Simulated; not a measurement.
The system is free-standing triangular Co monolayer, spacing 2.5 A.

The cell holds 1 atom: 1 Co. Cell: a = 2.500 Å, b = 2.500 Å, c = 14.000 Å, α = 90.0°, β = 90.0°, γ = 120.0°. model lattice. Vacuum lies along c.

```
Co
1.0
     2.50000    0.00000    0.00000
    -1.25000    2.16506    0.00000
     0.00000    0.00000   14.00000
Co
1
Direct
  0.00000 0.00000 0.50000
```

Method: PBE; plane-wave spin-polarised DFT, collinear, PAW, exchange couplings from one run's states; PAW set soft_1. Run with cutoff 420 eV, 20×20×1 k-mesh, Fermi-Dirac occupations, smearing width 0.1 eV, search for lower states off, 36×36×1 mesh for the sums, bands up to c18, constrained moments, PAW set soft 1, starting moments 2 μB. The run is spin-polarised. Functional: PBE. Couplings at constrained moments. The program's own search for lower states was off in the run that this rests on.

Adiabatic magnons with no anisotropy gap and no damping.

Give the magnon branches at this level of theory.

Without anisotropy a common turn of all spins costs nothing, so the lowest branch starts at zero at Γ. It rises as q², as in a ferromagnet. On this path the spectrum ends at 641 meV (at K). No branch goes negative on this path.

Magnon branches along the path, in meV:

```csv
point,branch 1
Γ,0.0
0.55 of the way,304.3
M,529.2
0.55 of the way,555.7
K,640.8
0.45 of the way,410.3
Γ,0.0
```

The magnon branches as a text plot (rows in meV):

```
  627.4 |                              ******
  600.8 |                             *      **
  574.0 |                           **
  547.3 |                       ****           **
  520.6 |                  *****
  493.9 |                **                      **
  467.2 |              **
  440.5 |
  413.9 |                                          **
  387.1 |            **
  360.4 |
  333.8 |
  307.1 |          **                                **
  280.3 |
  253.6 |
  226.9 |        **                                    **
  200.2 |
  173.5 |       *
  146.8 |
  120.1 |                                                ***
   93.5 |     **
   66.8 |                                                   **
   40.0 |   **
   13.3 |***                                                  ***
         Γ                   M           K                      Γ
```

Cost of the run (SCF, exchange couplings and bands, from a saved state, PBE, spin-polarised, Co, 1 atom, k-mesh 20×20×1, cutoff 420 eV): 51 s of wall time on 4 threads of Intel Xeon 6975P-C (Granite Rapids), shared host. The earlier runs whose files it reads are not counted.

[Logs and program files are shortened in this print: banners, set-up blocks, solver, clock and traceback lines can be left out without a mark of their own.]

[Logs are printed without paths, hosts, clocks, repeated set-up lines and the standing remarks that a program may print on its own settings, such as how far it seeks lower states.]

[Hosts, paths, dates, database ids (printed as entryN), source tags and the programs' standing remarks are cut or masked in the printed files.]

[Where a cell is said to come from a database of computed structures, the database is the Materials Project.]
